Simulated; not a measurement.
# Cr(110) / 4.5 Å / 3 layers V(110) / 5.5 Å / Cr(110): current against voltage, part 2 of 2

How does Cr(110) / 4.5 Å / 3 layers V(110) / 5.5 Å / Cr(110) conduct as the bias rises, and where does the voltage fall?

unnamed code; plane-wave DFT, PBE, PAW files; density and current solved under bias between two reservoirs (Landauer), atoms on ideal sites; PAW set soft_1.

So far. Step 2 (With a voltage probe of 100 meV): The biased cycles converged, and the potential of a lead differs from one period to the next by at most 60 meV, more than the few hundredths of an eV wanted.

### 3. Coherent transport alone

The probe is taken away, which leaves coherent transport: elastic scattering and the film's resonances stay, the loss of phase and energy in the film goes, and states bound in the film are filled by rule, by the side they lie on.

The input, input.yaml:

```yaml
crystal:
  lattice:
    - [1.44195, -2.0392252463, 0.0]
    - [1.44195, 2.0392252463, 0.0]
    - [0.0, 0.0, 73.5744790611]
  atoms:
    - { symbol: Cr, position: [0.0, 0.0, 0.0951416862] }
    - { symbol: Cr, position: [0.5, 0.5, 0.1228581617] }
    - { symbol: Cr, position: [0.0, 0.0, 0.1505746372] }
    - { symbol: Cr, position: [0.5, 0.5, 0.1782911127] }
    - { symbol: Cr, position: [0.0, 0.0, 0.2060075882] }
    - { symbol: Cr, position: [0.5, 0.5, 0.2337240637] }
    - { symbol: Cr, position: [0.0, 0.0, 0.2614405392] }
    - { symbol: Cr, position: [0.5, 0.5, 0.2891570147] }
    - { symbol: Cr, position: [0.0, 0.0, 0.3168734902] }
    - { symbol: Cr, position: [0.5, 0.5, 0.3445899657] }
    - { symbol: Cr, position: [0.0, 0.0, 0.3723064412] }
    - { symbol: Cr, position: [0.5, 0.5, 0.4000229167] }
    - { symbol: V, position: [0.0, 0.0, 0.4611854293] }
    - { symbol: V, position: [0.5, 0.5, 0.4932041653] }
    - { symbol: V, position: [0.0, 0.0, 0.5252229013] }
    - { symbol: Cr, position: [0.5, 0.5, 0.5999770833] }
    - { symbol: Cr, position: [0.0, 0.0, 0.6276935588] }
    - { symbol: Cr, position: [0.5, 0.5, 0.6554100343] }
    - { symbol: Cr, position: [0.0, 0.0, 0.6831265098] }
    - { symbol: Cr, position: [0.5, 0.5, 0.7108429853] }
    - { symbol: Cr, position: [0.0, 0.0, 0.7385594608] }
    - { symbol: Cr, position: [0.5, 0.5, 0.7662759363] }
    - { symbol: Cr, position: [0.0, 0.0, 0.7939924118] }
    - { symbol: Cr, position: [0.5, 0.5, 0.8217088873] }
    - { symbol: Cr, position: [0.0, 0.0, 0.8494253628] }
    - { symbol: Cr, position: [0.5, 0.5, 0.8771418383] }
    - { symbol: Cr, position: [0.0, 0.0, 0.9048583138] }
kpoints:
  mp_grid: { grid: [8, 8, 1] }
hamiltonian:
  xc: pbe
  pseudopotentials: { kind: paw, paw: { folder: soft_1 } }
scf:
  occupations: { method: fermi_dirac, width: 0.1 }
  max_iter: 80
output:
  current_voltage:
    leads: [[5, 7], [20, 22]]
    bias: [0.5]
    kmesh: [16, 16]
    de: 0.036
    electrode_ends: [11, 15]
  write_potential: true
  write_density: true
  volumetric_format: npy
```

Run with:

```bash
$ dft run input.yaml --threads 4 --pin off --max-ram 15360MiB --backend cpu --events-out ev --progress --plain --runs-dir out
```

Numbers of over 12 decimals in the logs are rounded to 6 here.

Output:

```text
[...]
Crystal: 27 atoms, lattice volume = 432.686 Å³
Basis set: ecut = 420 eV, 8395 PW (Γ)
Bands: 225, of which v1, the nominal top of the filled ones, is band 188 counted from 1 (187 counted from 0)
Symmetry: 4 space group operations
[...]
k-points: 21 of 64
[...]
SCF iter   1: F=—  HF=-89853.281909 eV  |F-HF|=—  |Δ(HF+E_count)|=         —  Δρ=2.81e-1  dr2=8.87e3  ethr=3.10e-3  ⟨swp⟩=8.6  Hψ=20881  notcnv=0
[...]
SCF iter  16: F=-89796.285929 eV  HF=-89796.285929 eV  |F-HF|=8.77e-9  |Δ(HF+E_count)|=   1.20e-8  Δρ=6.08e-7  dr2=1.06e-8  ethr=2.67e-11  ⟨swp⟩=10.3  Hψ=17246  notcnv=0
SCF 1 converged in 16 iterations: F = -89796.285929 eV  dr2 = 1.06e-8
[...]
bias +0 V, iteration  1: dr2 3.39e-2 eV, mean Fermi level 12.8606 eV
bias +0 V, iteration  2: dr2 7.26e-3 eV, mean Fermi level 12.8673 eV
bias +0 V, iteration  3: dr2 5.84e-4 eV, mean Fermi level 12.8635 eV
bias +0 V, iteration  4: dr2 7.43e-5 eV, mean Fermi level 12.8638 eV
bias +0 V, iteration  5: dr2 8.47e-6 eV, mean Fermi level 12.8639 eV
bias +0 V, iteration  6: dr2 7.70e-7 eV, mean Fermi level 12.8640 eV
bias +0 V, iteration  7: dr2 1.10e-7 eV, mean Fermi level 12.8641 eV
bias +0 V, iteration  8: dr2 1.05e-8 eV, mean Fermi level 12.8641 eV
bias +0.5 V, iteration  1: dr2 9.60e2 eV, mean Fermi level 12.8232 eV
bias +0.5 V, iteration  2: dr2 1.68e2 eV, mean Fermi level 12.8563 eV
bias +0.5 V, iteration  3: dr2 5.23e0 eV, mean Fermi level 12.8375 eV
bias +0.5 V, iteration  4: dr2 2.04e-1 eV, mean Fermi level 12.8603 eV
bias +0.5 V, iteration  5: dr2 6.78e-3 eV, mean Fermi level 12.8575 eV
bias +0.5 V, iteration  6: dr2 4.79e-3 eV, mean Fermi level 12.8576 eV
bias +0.5 V, iteration  7: dr2 3.44e-3 eV, mean Fermi level 12.8580 eV
bias +0.5 V, iteration  8: dr2 1.47e-3 eV, mean Fermi level 12.8579 eV
bias +0.5 V, iteration  9: dr2 9.36e-5 eV, mean Fermi level 12.8577 eV
bias +0.5 V, iteration 10: dr2 2.00e-4 eV, mean Fermi level 12.8576 eV
bias +0.5 V, iteration 11: dr2 3.15e-4 eV, mean Fermi level 12.8575 eV
bias +0.5 V, iteration 12: dr2 7.80e-5 eV, mean Fermi level 12.8576 eV
bias +0.5 V, iteration 13: dr2 1.29e-5 eV, mean Fermi level 12.8576 eV
bias +0.5 V, iteration 14: dr2 2.26e-6 eV, mean Fermi level 12.8576 eV
bias +0.5 V, iteration 15: dr2 1.01e-6 eV, mean Fermi level 12.8576 eV
bias +0.5 V, iteration 16: dr2 1.11e-7 eV, mean Fermi level 12.8576 eV
bias +0.5 V, iteration 17: dr2 4.70e-9 eV, mean Fermi level 12.8576 eV
transmission: 335 of 3285 steps passed
transmission: 658 of 3285 steps passed
[...]
transmission: 3285 of 3285 steps passed
[...]
SCF converged after 16 iterations
Free energy (F): -89796.285929 eV
[...]
Internal energy: -89795.478232 eV  (E = F + TS)
E sigma→0 (E₀):  -89795.882080 eV
Entropy (-TS):   -0.807696 eV (-29.915 meV/atom)
Fermi energy:    12.859044 eV
[...]
--- Band table (eV; the first three rows and the last of 21) ---
  k-point 0: bands = [... 184 lower, 12.2612, 12.3724, 12.4205, 12.4218, 12.4576, 12.5131, 12.7152, 12.7161, ... 70 higher]
  k-point 1: bands = [... 184 lower, 12.3113, 12.3151, 12.3398, 12.4183, 12.4517, 12.4985, 12.4990, 12.5954, ... 70 higher]
  k-point 2: bands = [... 184 lower, 11.9196, 12.1983, 12.3262, 12.3739, 12.5335, 13.2406, 13.2459, 13.2461, ... 70 higher]
  k-point 20: bands = [... 184 lower, 13.4440, 13.6193, 13.6194, 13.7654, 13.7655, 13.7786, 13.8247, 13.8270, ... 70 higher]
--- Current–voltage curve ---
[...]
electrodes : end at 29.43 and 44.14 Å
  density    : 503 bands, filled at a thermal energy of 1.000e-1 eV; current at 300 K
[...]
At 0 V the conductance is 3.8493e-6 S, 6.5454e13 S/m².
  At 0.5 V, more electrons lie in bound states, which couple to no lead and are filled by their side, than have moved since 0 V: before a thin film that holds them the field can be low. See output.current_voltage.electrode_ends.
```

Wall time 19 min (4 threads of Arm Neoverse V2, shared host); peak memory 7 GiB; 72 min of CPU time.

Numbers from this step:

```yaml
conductance_at_0_v: 6.55e13 S/m²
conductance_at_0_v_per_cell: 0.04968 G₀
current_at_0p5_v: 9.09e-7 A
voltage_drop_at_0p5_v: 0.4840 V
i_v_at_the_lowest_positive_bias_per_cell: 0.02347 G₀
```

Cell area 5.881 Å². The current through one cell, I by bias:

```tsv
bias (V)	current through one cell, I (μA)
0.000	0
0.500	0.909
```

Curves for up to five of the biases; the window between the two Fermi levels is ±V/2. The transmission per spin, zone mean by energy, zero at the mean Fermi level; read off at these points:

```tsv
energy (eV)	0 V	0.5 V
-0.540	-	0.0483
-0.504	-	0.0575
-0.468	-	0.0358
-0.432	-	0.0187
-0.396	-	0.0216
-0.360	-	0.0284
-0.324	-	0.0242
-0.288	0.0343	0.0273
-0.252	0.0319	0.0233
-0.216	0.0342	0.0206
-0.180	0.0264	0.0246
-0.144	0.0275	0.0197
-0.108	0.0331	0.0191
-0.072	0.0315	0.0204
-0.036	0.0468	0.0174
0.000	0.0495	0.0196
0.036	0.0580	0.0258
0.072	0.0542	0.0245
0.108	0.0372	0.0270
0.144	0.0279	0.0272
0.180	0.0237	0.0231
0.216	0.0201	0.0346
0.252	0.0278	0.0245
0.288	0.0300	0.0220
0.324	-	0.0277
0.360	-	0.0248
0.396	-	0.0217
0.432	-	0.0196
0.468	-	0.0219
0.504	-	0.0191
0.540	-	0.0171
```

Table of open channels of the leads at 0 V, zone mean by energy, zero at the Fermi level:

```tsv
energy (eV)	channels left	channels right
-0.288	0.875	0.875
-0.252	0.797	0.797
-0.216	0.797	0.797
-0.180	0.781	0.781
-0.144	0.797	0.797
-0.108	0.719	0.734
-0.072	0.672	0.688
-0.036	0.812	0.812
0.000	0.844	0.844
0.036	0.891	0.891
0.072	0.883	0.883
0.108	0.891	0.891
0.144	0.883	0.883
0.180	0.977	0.977
0.216	0.961	0.961
0.252	0.977	0.977
0.288	1.09	1.09
```

Hartree potential energy less that at 0 V, planar mean, 0.5 V against z:

z (Å), Hartree potential energy less that at 0 V, planar mean, 0.5 V (eV) and a bar from the least value:
```
      0.0     -0.009 ###############
      2.5      0.115 ######################
      5.0      0.229 #############################
      7.5      0.244 ##############################
     10.0      0.243 ##############################
     12.5      0.242 ##############################
     15.0      0.241 ##############################
     17.5      0.239 ##############################
     20.0      0.234 #############################
     22.5      0.233 #############################
     25.0      0.234 #############################
     27.5      0.230 #############################
     30.0      0.230 #############################
     32.5      0.163 #########################
     35.0      0.115 ######################
     37.5      0.081 ####################
     40.0     -0.115 #########
     42.5     -0.201 ####
     45.0     -0.248 #
     47.5     -0.247 #
     50.0     -0.250 #
     52.5     -0.250 #
     55.0     -0.250 #
     57.5     -0.251 
     60.0     -0.255 
     62.5     -0.256 
     65.0     -0.256 
     67.5     -0.260 
     70.0     -0.184 ####
     72.5     -0.062 ############
```

The conductance at 0 V is 6.5e13 S/m², 29 % under the 9.2e13 S/m² of the last finished run.

### 4. What came out

```json
{
  "conductance at 0 V, with the probe": "9.2e13 S/m²",
  "current density at 0.5 V, with the probe": "3.48e13 A/m²",
  "voltage drop at 0.5 V, with the probe": "0.472 V"
}
```

**Reading.** With the voltage probe the junction passes 3.5e13 A/m² at 0.5 V and has a conductance of 9.2e13 S/m² at 0 V. With 0.070 G0 per surface cell the junction lies between tunnelling and contact. 94.4 % of the bias falls between the cuts in the two leads at 0.5 V, the rest at the reservoirs. The conductance at 0 V is 1.3 times I/V at 0.5 V: with the probe the transmission lists the coherent part alone, so this isn't traced here. The leads' potential fails to repeat by up to 60 meV, more than the few hundredths of an eV wanted. On every other k-point the current with the probe differs by up to 9.6 % (at 0.5 V), a sign, though no proof, that the mesh serves. On every other k-point the current without the probe differs by up to 29 % (at 0.5 V), so the mesh isn't converged. With the voltage probe the current at 0.5 V is 2.25 times that of coherent transport alone; a probe lets electrons enter the film and leave at another wavevector and energy, and it also changes the film's filling under bias. The runs have no spin polarisation, although Cr can order magnetically, which would change the channels. V(110) is compressed by 4.7 % in plane to fit Cr(110), at its own atomic volume.

[Logs are printed without paths, hosts, clocks, repeated set-up lines and the standing remarks that a program may print on its own settings, such as how far it seeks lower states.]

[Hosts, paths, dates, database ids (printed as entryN), source tags and the programs' standing remarks are cut or masked in the printed files.]
